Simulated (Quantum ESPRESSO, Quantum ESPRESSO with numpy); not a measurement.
# Band extrema and thermoelectric coefficients of GeCl2 (invented, fluorite type)

Wanted: the gap, valleys, effective masses and constant-relaxation-time transport of GeCl2 (invented, fluorite type).

Method: DFT LDA, scalar-relativistic, plane waves, PseudoDojo norm-conserving pseudopotentials, in Quantum ESPRESSO 7.5.

Most raw output is cut from this account.

## (1) Set-up

Symmetry: Fm-3m, No. 225, cubic system. The conventional cell has a = 6.101 Å, b = 6.101 Å, c = 6.101 Å, α = 90.00°, β = 90.00°, γ = 90.00°. Nearest to Ge lie 8 Cl at 2.64 Å. Nearest to Cl lie 4 Ge at 2.64 Å. Farther neighbours and most contacts between anions are not listed.

As a file:

```cif
data_structure
_symmetry_space_group_name_H-M 'P 1'
_symmetry_Int_Tables_number 1
_cell_length_a 4.3137
_cell_length_b 4.3137
_cell_length_c 4.3137
_cell_angle_alpha 60.000
_cell_angle_beta 60.000
_cell_angle_gamma 60.000
_cell_volume 56.76
loop_
_atom_site_label
_atom_site_type_symbol
_atom_site_fract_x
_atom_site_fract_y
_atom_site_fract_z
_atom_site_occupancy
Ge1 Ge 0.00000 0.00000 0.00000 1
Cl2 Cl 0.25000 0.25000 0.25000 1
Cl3 Cl 0.75000 0.75000 0.75000 1
```

## (2) A first look on a coarse mesh

A cheap first run: it tells metal from semiconductor and sets the mesh and the occupations of what follows.

Contents of probe.in:

```
&control
   calculation = 'scf'
   prefix = 'x'
   outdir = './tmp'
   pseudo_dir = './pseudo'
   tprnfor = .true.
   tstress = .true.
   verbosity = 'high'
/
&system
   ibrav = 0
   nat = 3
   ntyp = 2
   ecutwfc = 78.0
   occupations = 'smearing'
   smearing = 'gaussian'
   degauss = 0.01
/
&electrons
   conv_thr = 1.0d-07
   mixing_beta = 0.7
   electron_maxstep = 100
/
ATOMIC_SPECIES
 Ge     72.6300  Ge.upf
 Cl     35.4500  Cl.upf
CELL_PARAMETERS angstrom
     0.000000000    3.050260000    3.050260000
     3.050260000    0.000000000    3.050260000
     3.050260000    3.050260000    0.000000000
ATOMIC_POSITIONS crystal
 Ge     0.000000000   0.000000000   0.000000000
 Cl     0.250000000   0.250000000   0.250000000
 Cl     0.750000000   0.750000000   0.750000000
K_POINTS automatic
 6 6 6 0 0 0
```

Started as:

```bash
> OMP_NUM_THREADS=1 mpirun -n 4 pw.x -nk 4 -in probe.in > probe.out
```

It took 5.4 s on 4 MPI ranks of Arm Neoverse V1, shared host; peak memory 0.08 GiB.

This step gave:

| Item | Value |
| --- | --- |
| free energy | -3322.4066 eV |
| energy per atom | -1107.4689 eV |
| volume per atom | 18.92 Å³ |
| pressure | 11.33 GPa |
| gap on the ground-state mesh | 1.723 eV |

The cell starts compressed (11.3 GPa), and the mesh shows a gap of 1.72 eV.

## (3) Relaxing the structure

Band edges move by tens of meV for each per cent of volume, so cell and ions are relaxed before anything is read from the bands.

Contents of relax.in:

```
&control
   calculation = 'vc-relax'
   prefix = 'x'
   outdir = './tmp'
   pseudo_dir = './pseudo'
   tprnfor = .true.
   tstress = .true.
   forc_conv_thr = 2.0d-05
   etot_conv_thr = 1.0d-07
   nstep = 40
/
&system
   ibrav = 0
   nat = 3
   ntyp = 2
   ecutwfc = 78.0
   occupations = 'fixed'
   nbnd = 16
/
&electrons
   conv_thr = 1.0d-11
   mixing_beta = 0.7
   electron_maxstep = 100
/
&ions
/
&cell
   press_conv_thr = 0.1
/
ATOMIC_SPECIES
 Ge     72.6300  Ge.upf
 Cl     35.4500  Cl.upf
CELL_PARAMETERS angstrom
     0.000000000    3.050260000    3.050260000
     3.050260000    0.000000000    3.050260000
     3.050260000    3.050260000    0.000000000
ATOMIC_POSITIONS crystal
 Ge     0.000000000   0.000000000   0.000000000
 Cl     0.250000000   0.250000000   0.250000000
 Cl     0.750000000   0.750000000   0.750000000
K_POINTS automatic
 8 8 8 0 0 0
```

Started as:

```bash
> OMP_NUM_THREADS=1 mpirun -n 4 pw.x -nk 4 -in relax.in > relax.out
```

It took 83 s on 4 MPI ranks; peak memory 0.09 GiB.

Step by step:

```tsv
step	energy less that of the first step (eV)	largest force (eV/Å)	volume (Å³)
1	0.0000	0.0000	56.76
2	-0.1796	0.0000	60.09
3	-0.2694	0.0000	63.91
4	-0.2764	0.0000	65.29
5	-0.2764	0.0000	65.39
6	-0.2764	0.0000	65.39
7	-0.2847	0.0000	65.39
```

```tsv
conventional cell, symmetrised	before	after	change
a (Å)	6.101	6.395	+4.8 %
b (Å)	6.101	6.395	+4.8 %
c (Å)	6.101	6.395	+4.8 %
volume (Å³/atom)	18.92	21.80	+15.2 %
```

Final coordinates:

```cif
data_structure
_symmetry_space_group_name_H-M 'P 1'
_symmetry_Int_Tables_number 1
_cell_length_a 4.5221
_cell_length_b 4.5221
_cell_length_c 4.5221
_cell_angle_alpha 60.000
_cell_angle_beta 60.000
_cell_angle_gamma 60.000
_cell_volume 65.39
loop_
_atom_site_label
_atom_site_type_symbol
_atom_site_fract_x
_atom_site_fract_y
_atom_site_fract_z
_atom_site_occupancy
Ge1 Ge 0.00000 0.00000 0.00000 1
Cl2 Cl 0.25000 0.25000 0.25000 1
Cl3 Cl 0.75000 0.75000 0.75000 1
```

This step gave:

* free energy: -3322.6914 eV
* energy per atom: -1107.5638 eV
* volume per atom: 21.80 Å³
* pressure: 0.449 GPa
* gap on the ground-state mesh: 2.259 eV

The cell grew by 15.2 % in volume.

## (4) Ground state

The self-consistent density of the unstrained cell, on which its band runs build.

Contents of scf.in:

```
&control
   calculation = 'scf'
   prefix = 'x'
   outdir = './tmp'
   pseudo_dir = './pseudo'
   tprnfor = .true.
   tstress = .true.
/
&system
   ibrav = 0
   nat = 3
   ntyp = 2
   ecutwfc = 78.0
   occupations = 'fixed'
   nbnd = 16
/
&electrons
   conv_thr = 1.0d-12
   mixing_beta = 0.7
   electron_maxstep = 100
/
ATOMIC_SPECIES
 Ge     72.6300  Ge.upf
 Cl     35.4500  Cl.upf
CELL_PARAMETERS angstrom
     0.000000000    3.197587237    3.197587237
     3.197587237    0.000000000    3.197587237
     3.197587237    3.197587237    0.000000000
ATOMIC_POSITIONS crystal
 Ge     0.000000000   0.000000000   0.000000000
 Cl     0.250000000   0.250000000   0.250000000
 Cl     0.750000000   0.750000000   0.750000000
K_POINTS automatic
 8 8 8 0 0 0
```

Started as:

```bash
> OMP_NUM_THREADS=1 mpirun -n 4 pw.x -nk 4 -in scf.in > scf.out
```

The job ended after 19 s (4 MPI ranks; peak memory 0.09 GiB).

At this level the gap is 2.26 eV on the k-mesh of the self-consistent run, which can miss the band edges.

## (5) Band mesh and path

Transport needs the bands over the whole zone. They are solved at fixed density on 16×16×16 points, with empty bands.

nscf.in, as its differences from scf.in of step 4:

```diff
@@ -1,3 +1,4 @@
 &control
-   calculation = 'scf'
+  verbosity = 'high'
+   calculation = 'nscf'
    prefix = 'x'
@@ -5,6 +6,5 @@
    pseudo_dir = './pseudo'
-   tprnfor = .true.
-   tstress = .true.
 /
 &system
+  nbnd = 23
    ibrav = 0
@@ -14,5 +14,6 @@
    occupations = 'fixed'
-   nbnd = 16
 /
 &electrons
+  diago_full_acc = .true.
+  diago_thr_init = 1.0d-9
    conv_thr = 1.0d-12
@@ -33,2 +34,2 @@
 K_POINTS automatic
- 8 8 8 0 0 0
+ 16 16 16 0 0 0
```

Started as:

```bash
> OMP_NUM_THREADS=1 mpirun -n 4 pw.x -nk 4 -in nscf.in > nscf.out
```

Wall time 64 s (4 MPI ranks); peak memory 0.08 GiB; 4.2 min of CPU time.

This step gave:

* gap on the band mesh: 2.243 eV

## (6) Bands along a path

Eigenvalues along a path through the zone show the dispersion between the points of the mesh.

A path through the symmetry points, for the eye.

bands.in, as its differences from nscf.in of step 5:

```diff
@@ -2,3 +2,3 @@
   verbosity = 'high'
-   calculation = 'nscf'
+   calculation = 'bands'
    prefix = 'x'
@@ -33,3 +33,12 @@
  Cl     0.750000000   0.750000000   0.750000000
-K_POINTS automatic
- 16 16 16 0 0 0
+K_POINTS crystal
+ 50
+   0.000000000  0.000000000  0.000000000 1
+   0.062500000  0.000000000  0.062500000 1
+   0.125000000  0.000000000  0.125000000 1
+   0.187500000  0.000000000  0.187500000 1
+   0.250000000  0.000000000  0.250000000 1
+   0.312500000  0.000000000  0.312500000 1
+   0.375000000  0.000000000  0.375000000 1
+   0.437500000  0.000000000  0.437500000 1
+      [... 42 more points cut here ...]
```

Started as:

```bash
> OMP_NUM_THREADS=1 mpirun -n 4 pw.x -nk 4 -in bands.in > bands.out
```

The job ended after 23 s (4 MPI ranks; peak memory 0.08 GiB; 90 s of CPU time).

The electronic bands at the labelled points (eV, zero at the Fermi or highest occupied level of the dense run; v1 is the highest filled band, c1 the lowest empty one):

```tsv
point	v4	v3	v2	v1	c1	c2	c3	c4
Γ	-3.13	-1.72	-1.72	-1.72	2.53	2.53	2.53	7.71
halfway	-1.90	-1.40	-1.17	-1.17	2.26	3.99	3.99	8.45
X	-1.53	-0.74	-0.74	-0.34	2.84	5.36	5.36	7.19
halfway	-1.34	-1.07	-0.87	-0.37	3.23	5.09	5.22	7.34
U	-1.74	-1.20	-0.94	-0.47	3.99	4.70	4.85	7.29
jump to K	-1.74	-1.20	-0.94	-0.47	3.99	4.70	4.85	7.29
halfway	-2.81	-2.54	-1.09	-0.60	3.25	3.40	4.08	8.17
Γ	-3.13	-1.72	-1.72	-1.72	2.53	2.53	2.53	7.71
halfway	-3.19	-2.05	-2.05	-0.48	3.25	3.25	3.31	8.69
L	-3.16	-2.41	-2.41	0.00	4.21	4.21	5.00	8.35
halfway	-3.09	-1.43	-1.17	-0.42	4.34	4.35	4.78	7.37
W	-3.00	-0.89	-0.60	-0.50	4.39	4.46	4.46	7.79
halfway	-1.58	-1.21	-0.69	-0.40	3.49	4.84	5.12	7.52
X	-1.53	-0.74	-0.74	-0.34	2.84	5.36	5.36	7.19
```

The path shows an indirect gap of 2.24 eV (valence top at L, conduction bottom between Γ and X). The least direct gap is 3.18 eV.

## (7) Search between mesh points

An extremum need not lie on a mesh point. Small steps around each candidate give slope and curvature, and a Newton step moves towards the true extremum.

Contents of bands.in:

```
&control
  verbosity = 'high'
   calculation = 'bands'
   prefix = 'x'
   outdir = './tmp'
   pseudo_dir = './pseudo'
/
&system
  nbnd = 23
   ibrav = 0
   nat = 3
   ntyp = 2
   ecutwfc = 78.0
   occupations = 'fixed'
/
&electrons
  diago_full_acc = .true.
  diago_thr_init = 1.0d-9
   conv_thr = 1.0d-12
   mixing_beta = 0.7
   electron_maxstep = 100
/
ATOMIC_SPECIES
 Ge     72.6300  Ge.upf
 Cl     35.4500  Cl.upf
CELL_PARAMETERS angstrom
     0.000000000    3.197587237    3.197587237
     3.197587237    0.000000000    3.197587237
     3.197587237    3.197587237    0.000000000
ATOMIC_POSITIONS crystal
 Ge     0.000000000   0.000000000   0.000000000
 Cl     0.250000000   0.250000000   0.250000000
 Cl     0.750000000   0.750000000   0.750000000
K_POINTS crystal
 19
   0.000000000  0.187500000  0.187500000 1
   0.000000000  0.214563294  0.214563294 1
   0.027063294  0.187500000  0.214563294 1
   0.027063294  0.214563294  0.187500000 1
   0.019136639  0.206636639  0.225773277 1
  -0.019136639  0.206636639  0.187500000 1
   0.019136639  0.225773277  0.206636639 1
  -0.019136639  0.187500000  0.206636639 1
   0.038273277  0.206636639  0.206636639 1
   0.000000000  0.168363361  0.206636639 1
   0.000000000  0.160436706  0.160436706 1
  -0.027063294  0.187500000  0.160436706 1
  -0.027063294  0.160436706  0.187500000 1
  -0.019136639  0.168363361  0.149226723 1
   0.019136639  0.168363361  0.187500000 1
  -0.019136639  0.149226723  0.168363361 1
   0.019136639  0.187500000  0.168363361 1
  -0.038273277  0.168363361  0.168363361 1
   0.000000000  0.206636639  0.168363361 1
```

It took 8.7 s on 4 MPI ranks; peak memory 0.08 GiB; 35 s of CPU time.

## (8) Search between mesh points

Contents of bands.in:

```
&control
  verbosity = 'high'
   calculation = 'bands'
   prefix = 'x'
   outdir = './tmp'
   pseudo_dir = './pseudo'
/
&system
  nbnd = 23
   ibrav = 0
   nat = 3
   ntyp = 2
   ecutwfc = 78.0
   occupations = 'fixed'
/
&electrons
  diago_full_acc = .true.
  diago_thr_init = 1.0d-9
   conv_thr = 1.0d-12
   mixing_beta = 0.7
   electron_maxstep = 100
/
ATOMIC_SPECIES
 Ge     72.6300  Ge.upf
 Cl     35.4500  Cl.upf
CELL_PARAMETERS angstrom
     0.000000000    3.197587237    3.197587237
     3.197587237    0.000000000    3.197587237
     3.197587237    3.197587237    0.000000000
ATOMIC_POSITIONS crystal
 Ge     0.000000000   0.000000000   0.000000000
 Cl     0.250000000   0.250000000   0.250000000
 Cl     0.750000000   0.750000000   0.750000000
K_POINTS crystal
 19
   0.000000000  0.210381668  0.210381668 1
   0.000000000  0.219402766  0.219402766 1
   0.009021098  0.210381668  0.219402766 1
   0.009021098  0.219402766  0.210381668 1
   0.006378880  0.216760548  0.223139427 1
  -0.006378880  0.216760548  0.210381668 1
   0.006378880  0.223139427  0.216760548 1
  -0.006378880  0.210381668  0.216760548 1
   0.012757759  0.216760548  0.216760548 1
   0.000000000  0.204002788  0.216760548 1
   0.000000000  0.201360570  0.201360570 1
  -0.009021098  0.210381668  0.201360570 1
  -0.009021098  0.201360570  0.210381668 1
  -0.006378880  0.204002788  0.197623909 1
   0.006378880  0.204002788  0.210381668 1
  -0.006378880  0.197623909  0.204002788 1
   0.006378880  0.210381668  0.204002788 1
  -0.012757759  0.204002788  0.204002788 1
   0.000000000  0.216760548  0.204002788 1
```

It took 9.2 s on 4 MPI ranks; peak memory 0.08 GiB; 36 s of CPU time.

## (9) Effective masses

The curvature is taken from levels at small steps around each extremum, in 13 directions and at two step lengths.

Contents of bands.in:

```
&control
  verbosity = 'high'
   calculation = 'bands'
   prefix = 'x'
   outdir = './tmp'
   pseudo_dir = './pseudo'
/
&system
  nbnd = 23
   ibrav = 0
   nat = 3
   ntyp = 2
   ecutwfc = 78.0
   occupations = 'fixed'
/
&electrons
  diago_full_acc = .true.
  diago_thr_init = 1.0d-9
   conv_thr = 1.0d-12
   mixing_beta = 0.7
   electron_maxstep = 100
/
ATOMIC_SPECIES
 Ge     72.6300  Ge.upf
 Cl     35.4500  Cl.upf
CELL_PARAMETERS angstrom
     0.000000000    3.197587237    3.197587237
     3.197587237    0.000000000    3.197587237
     3.197587237    3.197587237    0.000000000
ATOMIC_POSITIONS crystal
 Ge     0.000000000   0.000000000   0.000000000
 Cl     0.250000000   0.250000000   0.250000000
 Cl     0.750000000   0.750000000   0.750000000
K_POINTS crystal
 159
   0.000000000  0.210418372  0.210418372 1
   0.000000000  0.230774844  0.230774844 1
   0.020356473  0.210418372  0.230774844 1
   0.020356473  0.230774844  0.210418372 1
   0.014394200  0.224812572  0.239206771 1
  -0.014394200  0.224812572  0.210418372 1
   0.014394200  0.239206771  0.224812572 1
  -0.014394200  0.210418372  0.224812572 1
      [... 151 more points cut here ...]
```

It took 73 s on 4 MPI ranks; peak memory 0.08 GiB.

Numbers from this step:

* gap: 2.234 eV
* least direct gap at the extrema: 3.184 eV

Principal masses from central differences at 0.008 and 0.03 1/Å; none where several bands meet, where no mass tensor could be fitted or where the gap at the point is too small for a parabola; 0.04 and 0.08 1/Å away from Γ, extrapolated to zero step, since the plane-wave count jumps with k. Band extrema:

```tsv
band	point	k1	k2	k3	valleys in the zone	degeneracy	E - E_VBM (eV)	direct gap there (eV)	m1 (m_e)	m2 (m_e)	m3 (m_e)	DOS mass of one valley (m_e)	conductivity mass (m_e)	non-parabolicity (1/eV)
conduction	Γ-X 0.42	0	0.2104	0.2104	6	1	2.234	3.514	0.335	0.335	0.926	0.47	0.426	-
valence	L	0	0	-0.5	4	1	0	4.215	0.888	0.888	1.43	1.04	1.02	-
valence	X	0	-0.5	-0.5	3	1	-0.342	3.184	0.404	3.63	3.63	1.75	0.991	-
```

Cartesian directions of the cell. Directional masses, by row:

```tsv
band	point	branch from the edge	offset from the edge (eV)	m along 100 (m_e)	m along 010 (m_e)	m along 001 (m_e)	m along 110 (m_e)	m along 101 (m_e)	m along 011 (m_e)	m along 111 (m_e)
conduction	Γ-X 0.42	1	0	0.926	0.335	0.335	0.492	0.492	0.335	0.426
valence	L	1	0	1.02	1.02	1.02	1.19	0.889	0.889	0.927
valence	X	1	0	0.404	3.63	3.63	0.727	0.727	3.63	0.991
```

Band alignment, in eV, zero at the valence-band maximum:

```tsv
	energy (eV)
conduction Γ-X 0.42	2.23
valence L	0.00
valence X	-0.34
```

The refined gap is 2.234 eV, 25 meV under the value on the ground-state mesh, which misses an extremum.

## (10) Transport from the interpolated bands

The bands are interpolated by star functions and summed on a fine mesh. With rigid bands and one relaxation time τ, the Seebeck coefficient is free of τ and the conductivities scale with it.

This step: DFT LDA, scalar-relativistic, plane waves, PseudoDojo norm-conserving pseudopotentials (Quantum ESPRESSO with numpy post-processing).

This step gave:

```
hole density-of-states mass at 300 K     : 2.68 m_e, all valleys
electron density-of-states mass at 300 K : 1.64 m_e, all valleys; rough where light
gap used                                 : 2.234 eV
```

(Part 1 of 2 ends here.)

[Launcher and loader lines and one remark on files are left out of these logs.]

[Logs are printed without paths, hosts, clocks, repeated set-up lines and the standing remarks that a program may print on its own settings, such as how far it seeks lower states.]

[Hosts, paths, dates, database ids (printed as entryN), source tags and the programs' standing remarks are cut or masked in the printed files.]
